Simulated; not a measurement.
# A breaking trace: CO along the axis, between Pt (111) faces with pyramids, part 3 of 6

Wanted: the geometry, energy and conductance at each step of a pull.

DFT PBE, plane waves, PAW; relaxation of a junction, electrodes held but for their tips (the session's first sound run).

So far, conductance of the junction (G₀): step 3 (the open system, displacement 0 Å) 0.133.

### 5. Transmission between the leads, displacement 0.3 Å

This step: DFT PBE, plane waves, PAW; transmission of a junction between electrodes.

The transmission is computed for this geometry in the same way.

File input.yaml:

```yaml
crystal:
  lattice:
    - [8.4216417639, 0.0, 0.0]
    - [4.210820882, 7.2933557091, 0.0]
    - [0.0, 0.0, 25.7936338385]
  atoms:
    - { symbol: Pt, position: [0.722222222, 0.722222222, 0.0] }
    - { symbol: Pt, position: [0.722222222, 0.055555556, 0.0] }
    - { symbol: Pt, position: [0.722222222, 0.388888889, 0.0] }
    - { symbol: Pt, position: [0.055555556, 0.722222222, 0.0] }
    - { symbol: Pt, position: [0.0555555557, 0.0555555557, 0.0] }
    - { symbol: Pt, position: [0.0555555557, 0.3888888887, 0.0] }
    - { symbol: Pt, position: [0.388888889, 0.722222222, 0.0] }
    - { symbol: Pt, position: [0.3888888887, 0.0555555557, 0.0] }
    - { symbol: Pt, position: [0.388888889, 0.388888889, 0.0] }
    - { symbol: Pt, position: [0.8333333333, 0.8333333333, 0.088862259] }
    - { symbol: Pt, position: [0.833333333, 0.166666667, 0.088862259] }
    - { symbol: Pt, position: [0.833333333, 0.5, 0.088862259] }
    - { symbol: Pt, position: [0.166666667, 0.833333333, 0.088862259] }
    - { symbol: Pt, position: [0.1666666667, 0.1666666667, 0.088862259] }
    - { symbol: Pt, position: [0.166666667, 0.5, 0.088862259] }
    - { symbol: Pt, position: [0.5, 0.833333333, 0.088862259] }
    - { symbol: Pt, position: [0.5, 0.166666667, 0.088862259] }
    - { symbol: Pt, position: [0.5, 0.5, 0.088862259] }
    - { symbol: Pt, position: [0.9444444443, 0.9444444443, 0.177724518] }
    - { symbol: Pt, position: [0.944444444, 0.277777778, 0.177724518] }
    - { symbol: Pt, position: [0.9444444443, 0.6111111113, 0.177724518] }
    - { symbol: Pt, position: [0.277777778, 0.944444444, 0.177724518] }
    - { symbol: Pt, position: [0.277777778, 0.277777778, 0.177724518] }
    - { symbol: Pt, position: [0.277777778, 0.611111111, 0.177724518] }
    - { symbol: Pt, position: [0.6111111113, 0.9444444443, 0.177724518] }
    - { symbol: Pt, position: [0.611111111, 0.277777778, 0.177724518] }
    - { symbol: Pt, position: [0.611111111, 0.611111111, 0.177724518] }
    - { symbol: Pt, position: [0.3910536792, 0.3910536792, 0.2601394371] }
    - { symbol: Pt, position: [0.7178926416, 0.3910536792, 0.2601394371] }
    - { symbol: Pt, position: [0.3910536792, 0.7178926416, 0.2601394371] }
    - { symbol: Pt, position: [0.5, 0.5, 0.3424516263] }
    - { symbol: C, position: [0.5, 0.5, 0.4137929913] }
    - { symbol: O, position: [0.5, 0.5, 0.4589468977] }
    - { symbol: Pt, position: [0.5, 0.5, 0.5736985951] }
    - { symbol: Pt, position: [0.6112353664, 0.6112353664, 0.6513413563] }
    - { symbol: Pt, position: [0.2775292673, 0.6112353664, 0.6513413563] }
    - { symbol: Pt, position: [0.6112353664, 0.2775292673, 0.6513413563] }
    - { symbol: Pt, position: [0.388888889, 0.388888889, 0.733413223] }
    - { symbol: Pt, position: [0.388888889, 0.722222222, 0.733413223] }
    - { symbol: Pt, position: [0.3888888887, 0.0555555557, 0.733413223] }
    - { symbol: Pt, position: [0.722222222, 0.388888889, 0.733413223] }
    - { symbol: Pt, position: [0.722222222, 0.722222222, 0.733413223] }
    - { symbol: Pt, position: [0.722222222, 0.055555556, 0.733413223] }
    - { symbol: Pt, position: [0.0555555557, 0.3888888887, 0.733413223] }
    - { symbol: Pt, position: [0.055555556, 0.722222222, 0.733413223] }
    - { symbol: Pt, position: [0.0555555557, 0.0555555557, 0.733413223] }
    - { symbol: Pt, position: [0.5, 0.5, 0.822275482] }
    - { symbol: Pt, position: [0.5, 0.833333333, 0.822275482] }
    - { symbol: Pt, position: [0.5, 0.166666667, 0.822275482] }
    - { symbol: Pt, position: [0.833333333, 0.5, 0.822275482] }
    - { symbol: Pt, position: [0.8333333333, 0.8333333333, 0.822275482] }
    - { symbol: Pt, position: [0.833333333, 0.166666667, 0.822275482] }
    - { symbol: Pt, position: [0.166666667, 0.5, 0.822275482] }
    - { symbol: Pt, position: [0.166666667, 0.833333333, 0.822275482] }
    - { symbol: Pt, position: [0.1666666667, 0.1666666667, 0.822275482] }
    - { symbol: Pt, position: [0.611111111, 0.611111111, 0.911137741] }
    - { symbol: Pt, position: [0.6111111113, 0.9444444443, 0.911137741] }
    - { symbol: Pt, position: [0.611111111, 0.277777778, 0.911137741] }
    - { symbol: Pt, position: [0.9444444443, 0.6111111113, 0.911137741] }
    - { symbol: Pt, position: [0.9444444443, 0.9444444443, 0.911137741] }
    - { symbol: Pt, position: [0.944444444, 0.277777778, 0.911137741] }
    - { symbol: Pt, position: [0.277777778, 0.611111111, 0.911137741] }
    - { symbol: Pt, position: [0.277777778, 0.944444444, 0.911137741] }
    - { symbol: Pt, position: [0.277777778, 0.277777778, 0.911137741] }
kpoints:
  mp_grid: { grid: [4, 4, 1] }
scf:
  occupations: { method: fermi_dirac, width: 0.1 }
hamiltonian:
  xc: pbe
output:
  transmission:
    leads: [[55, 0]]
    e_range: [-0.42, 0.42]
    de: 0.035
    kmesh: [4, 4]
  write_potential: true
  write_density: true
  volumetric_format: npy
```

Command:

```sh
dft run input.yaml --threads 16 --pin off --max-ram 61440MiB --backend cuda --events-out ev --progress --plain --runs-dir out --max-vram 78GiB
```

Numbers of over 12 decimals in the logs are rounded to 6 here.

Log:

```text
[...]
Crystal: 64 atoms, lattice volume = 1584.297 Å³
Basis set: ecut = 420 eV, 30897 PW (Γ)
Bands: 676, of which v1, the nominal top of the filled ones, is band 563 counted from 1 (562 counted from 0)
Symmetry: 6 space group operations
[...]
k-points: 4 of 16 (time reversal used)
[...]
SCF iter   1: F=—  HF=-777228.922690 eV  |F-HF|=—  |Δ(HF+E_count)|=         —  Δρ=1.75e-2  dr2=9.26e1  ethr=1.77e-3  ⟨swp⟩=6.5  Hψ=9650  notcnv=0  defer=168
[...]
SCF iter   6: F=—  HF=-777228.328229 eV  |F-HF|=—  |Δ(HF+E_count)|=   9.26e-3  Δρ=1.72e-4  dr2=1.63e-3  ethr=9.76e-7  ⟨swp⟩=2.0  Hψ=3507  notcnv=0  defer=239
[...]
SCF iter  10: F=—  HF=-777228.323148 eV  |F-HF|=—  |Δ(HF+E_count)|=   1.56e-6  Δρ=8.18e-6  dr2=2.50e-6  ethr=1.57e-9  ⟨swp⟩=2.0  Hψ=3453  notcnv=0  defer=239
[...]
SCF iter  12: F=-777228.323148 eV  HF=-777228.323148 eV  |F-HF|=6.33e-8  |Δ(HF+E_count)|=   4.06e-8  Δρ=1.27e-6  dr2=7.23e-8  ethr=8.88e-12  ⟨swp⟩=12.8  Hψ=9367  notcnv=0
SCF 1 converged in 12 iterations: F = -777228.323148 eV  dr2 = 7.23e-8
[...]
transmission: 18 of 172 steps passed
transmission: 38 of 172 steps passed
[...]
transmission: 172 of 172 steps passed
[...]
SCF converged after 12 iterations
[...]
--- Transmission ---
  basis      : 547 plane waves across, 43 finite elements along
  points     : 4, standing for a mesh of 4 x 4
  on the GPU : 4 of these points
[...]
filled         : 25.1 meV over the level at which it is neutral
    channels       : 1.606250e1 a spin
[...]
junction   : crystal 0 to crystal 0, -0.45 to 23.05 Å
    transmission   : 4.329481e-2 a spin
[...]
resistance     : 1.5253e-1 Ω µm² beyond half of each lead's own
```

Run time: 2 min. Hardware: 1 × NVIDIA GB200 with 16 threads of Arm Neoverse V2, shared host; peak memory 6.3 GiB; 17 min of CPU time.

Numbers from this step:

```
energy at zero smearing                                      : -777226.4940 eV
transmission at the energy nearest the Fermi level, one spin : 0.04329
step of the lead's Hamiltonian                               : 62 meV
conductance of the junction                                  : 0.05179 G₀
```

Table of transmission, one spin by energy, zero at the Fermi level:

| energy (eV) | transmission, one spin |
| --- | --- |
| -0.420 | 0.0724 |
| -0.385 | 0.0767 |
| -0.350 | 0.101 |
| -0.315 | 0.111 |
| -0.280 | 0.110 |
| -0.245 | 0.115 |
| -0.210 | 0.0982 |
| -0.175 | 0.0892 |
| -0.140 | 0.0832 |
| -0.105 | 0.0752 |
| -0.070 | 0.0870 |
| -0.035 | 0.0657 |
| 0.000 | 0.0433 |
| 0.035 | 0.0425 |
| 0.070 | 0.0334 |
| 0.105 | 0.0343 |
| 0.140 | 0.0360 |
| 0.175 | 0.0374 |
| 0.210 | 0.0383 |
| 0.245 | 0.0368 |
| 0.280 | 0.0370 |
| 0.315 | 0.0361 |
| 0.350 | 0.0344 |
| 0.385 | 0.0336 |
| 0.420 | 0.0329 |

The conductance is 0.0518 G₀; the transmission at the nearest energy alone would give 0.0433 G₀, so T(E) varies within the thermal window. The conductance is 0.39 times that of the last run that gave one. The lead's Hamiltonian steps by 62.0 meV, which the program calls too much for a lead. The largest term of the program's error estimate is 257 %, from band edges of the leads and from resonances.

### 6. Relaxation of the scattering region, displacement 0.6 Å

This step: DFT PBE, plane waves, PAW; relaxation of a junction, electrodes held but for their tips.

The electrodes are moved to a displacement of 0.6 Å, starting from the last relaxed geometry, with the added length put in thirds behind each tip atom and into one gap between the tips; the free atoms then relax.

The cell differs from the one that the last finished run ended in (c 25.794 → 26.094 Å).

File input.yaml:

```yaml
crystal:
  lattice:
    - [8.4216417639, 0.0, 0.0]
    - [4.210820882, 7.2933557091, 0.0]
    - [0.0, 0.0, 26.0936338385]
  atoms:
    - { symbol: Pt, position: [0.722222222, 0.722222222, 0.0] }
    - { symbol: Pt, position: [0.722222222, 0.055555556, 0.0] }
    - { symbol: Pt, position: [0.722222222, 0.388888889, 0.0] }
    - { symbol: Pt, position: [0.055555556, 0.722222222, 0.0] }
    - { symbol: Pt, position: [0.055555556, 0.055555556, 0.0] }
    - { symbol: Pt, position: [0.055555556, 0.388888889, 0.0] }
    - { symbol: Pt, position: [0.388888889, 0.722222222, 0.0] }
    - { symbol: Pt, position: [0.388888889, 0.055555556, 0.0] }
    - { symbol: Pt, position: [0.388888889, 0.388888889, 0.0] }
    - { symbol: Pt, position: [0.833333333, 0.833333333, 0.087840605] }
    - { symbol: Pt, position: [0.833333333, 0.166666667, 0.087840605] }
    - { symbol: Pt, position: [0.833333333, 0.5, 0.087840605] }
    - { symbol: Pt, position: [0.166666667, 0.833333333, 0.087840605] }
    - { symbol: Pt, position: [0.166666667, 0.166666667, 0.087840605] }
    - { symbol: Pt, position: [0.166666667, 0.5, 0.087840605] }
    - { symbol: Pt, position: [0.5, 0.833333333, 0.087840605] }
    - { symbol: Pt, position: [0.5, 0.166666667, 0.087840605] }
    - { symbol: Pt, position: [0.5, 0.5, 0.087840605] }
    - { symbol: Pt, position: [0.944444444, 0.944444444, 0.175681209] }
    - { symbol: Pt, position: [0.944444444, 0.277777778, 0.175681209] }
    - { symbol: Pt, position: [0.944444444, 0.611111111, 0.175681209] }
    - { symbol: Pt, position: [0.277777778, 0.944444444, 0.175681209] }
    - { symbol: Pt, position: [0.277777778, 0.277777778, 0.175681209] }
    - { symbol: Pt, position: [0.277777778, 0.611111111, 0.175681209] }
    - { symbol: Pt, position: [0.611111111, 0.944444444, 0.175681209] }
    - { symbol: Pt, position: [0.611111111, 0.277777778, 0.175681209] }
    - { symbol: Pt, position: [0.611111111, 0.611111111, 0.175681209] }
    - { symbol: Pt, position: [0.391053679, 0.391053679, 0.257148599] }
    - { symbol: Pt, position: [0.717892642, 0.391053679, 0.257148599] }
    - { symbol: Pt, position: [0.391053679, 0.717892642, 0.257148599] }
    - { symbol: Pt, position: [0.5, 0.5, 0.342346793] }
    - { symbol: C, position: [0.5, 0.5, 0.412867942] }
    - { symbol: O, position: [0.5, 0.5, 0.461335064] }
    - { symbol: Pt, position: [0.5, 0.5, 0.574767454] }
    - { symbol: Pt, position: [0.611235366, 0.611235366, 0.655349905] }
    - { symbol: Pt, position: [0.277529267, 0.611235366, 0.655349905] }
    - { symbol: Pt, position: [0.611235366, 0.277529267, 0.655349905] }
    - { symbol: Pt, position: [0.388888889, 0.388888889, 0.736478186] }
    - { symbol: Pt, position: [0.388888889, 0.722222222, 0.736478186] }
    - { symbol: Pt, position: [0.388888889, 0.055555556, 0.736478186] }
    - { symbol: Pt, position: [0.722222222, 0.388888889, 0.736478186] }
    - { symbol: Pt, position: [0.722222222, 0.722222222, 0.736478186] }
    - { symbol: Pt, position: [0.722222222, 0.055555556, 0.736478186] }
    - { symbol: Pt, position: [0.055555556, 0.388888889, 0.736478186] }
    - { symbol: Pt, position: [0.055555556, 0.722222222, 0.736478186] }
    - { symbol: Pt, position: [0.055555556, 0.055555556, 0.736478186] }
    - { symbol: Pt, position: [0.5, 0.5, 0.824318791] }
    - { symbol: Pt, position: [0.5, 0.833333333, 0.824318791] }
    - { symbol: Pt, position: [0.5, 0.166666667, 0.824318791] }
    - { symbol: Pt, position: [0.833333333, 0.5, 0.824318791] }
    - { symbol: Pt, position: [0.833333333, 0.833333333, 0.824318791] }
    - { symbol: Pt, position: [0.833333333, 0.166666667, 0.824318791] }
    - { symbol: Pt, position: [0.166666667, 0.5, 0.824318791] }
    - { symbol: Pt, position: [0.166666667, 0.833333333, 0.824318791] }
    - { symbol: Pt, position: [0.166666667, 0.166666667, 0.824318791] }
    - { symbol: Pt, position: [0.611111111, 0.611111111, 0.912159395] }
    - { symbol: Pt, position: [0.611111111, 0.944444444, 0.912159395] }
    - { symbol: Pt, position: [0.611111111, 0.277777778, 0.912159395] }
    - { symbol: Pt, position: [0.944444444, 0.611111111, 0.912159395] }
    - { symbol: Pt, position: [0.944444444, 0.944444444, 0.912159395] }
    - { symbol: Pt, position: [0.944444444, 0.277777778, 0.912159395] }
    - { symbol: Pt, position: [0.277777778, 0.611111111, 0.912159395] }
    - { symbol: Pt, position: [0.277777778, 0.944444444, 0.912159395] }
    - { symbol: Pt, position: [0.277777778, 0.277777778, 0.912159395] }
kpoints:
  mp_grid: { grid: [2, 2, 1] }
scf:
  occupations: { method: fermi_dirac, width: 0.1 }
hamiltonian:
  xc: pbe
relax:
  constraints:
    - { sites: [0, 1, 2, 3, 4, 5, 6, 7, 8, 9, 10, 11, 12, 13, 14, 15, 16, 17, 18, 19, 20, 21, 22, 23, 24, 25, 26, 37, 38, 39, 40, 41, 42, 43, 44, 45, 46, 47, 48, 49, 50, 51, 52, 53, 54, 55, 56, 57, 58, 59, 60, 61, 62, 63] }
  f_tol: 0.05
  max_steps: 45
```

Log:

```text
[...]
Crystal: 64 atoms, lattice volume = 1602.724 Å³
Basis set: ecut = 420 eV, 31305 PW (Γ), exchange–correlation on 120×120×360 points (8 copies of the dense FFT grid, shifted against one another)
Bands: 676, of which v1, the nominal top of the filled ones, is band 563 counted from 1 (562 counted from 0)
Symmetry: 6 space group operations
[...]
k-points: 2 of 4
[...]
- { symbol: Pt, position: [0.055556, 0.388889, 0.0] }
    - { symbol: Pt, position: [0.388888889, 0.722222, 0.0] }
    - { symbol: Pt, position: [0.388889, 0.055556, 0.0] }
[...]
- { symbol: C, position: [0.500000, 0.5, 0.408682] }
    - { symbol: O, position: [0.500000, 0.5, 0.453213] }
[...]
- { symbol: Pt, position: [0.944444444, 0.277778, 0.912159395] }
    - { symbol: Pt, position: [0.277777778, 0.611111111, 0.912159395] }
    - { symbol: Pt, position: [0.277777778, 0.944444, 0.912159395] }
    - { symbol: Pt, position: [0.277778, 0.277778, 0.912159395] }
[key lines of the parts left out:]
SCF converged after 6 iterations
```

Wall time 7.8 s (1 × NVIDIA GB200 with 16 threads); peak memory 1.6 GiB; 16 s of CPU time.

Relaxation path:

| step | energy less that of the first step (eV) | largest force component (eV/Å) |
| --- | --- | --- |
| 1 | 0.0000 | 6.5013 |
| 2 | -0.3664 | 2.7540 |
| 3 | -0.4864 | 0.8915 |
| 4 | -0.4941 | 0.0466 |
| 5 | -0.4942 | 0.0474 |

The run keeps the 6 symmetry operations that it works with, so distortions that break them were not tested.

The atoms that moved most (Å):

| atom | dx | dy | dz | length |
| --- | --- | --- | --- | --- |
| O33 | 0.000 | 0.000 | -0.212 | 0.212 |
| Pt31 | 0.000 | 0.000 | -0.111 | 0.111 |
| Pt34 | 0.000 | 0.000 | 0.110 | 0.110 |
| C32 | 0.000 | 0.000 | -0.109 | 0.109 |
| Pt35 | 0.004 | 0.003 | 0.000 | 0.005 |
| Pt36 | -0.004 | 0.003 | 0.000 | 0.005 |
| Pt37 | 0.000 | -0.005 | 0.000 | 0.005 |

The largest force component on a free atom ends at 0.047 eV/Å, under the limit of 0.05. The apex atoms end 6.29 Å apart, and their nearest bridge atoms lie at 1.84 Å (Pt–C) and 3.28 Å (Pt–O).

[end of part 3 of 6]

[Logs are printed without paths, hosts, clocks, repeated set-up lines and the standing remarks that a program may print on its own settings, such as how far it seeks lower states.]

[Hosts, paths, dates, database ids (printed as entryN), source tags and the programs' standing remarks are cut or masked in the printed files.]
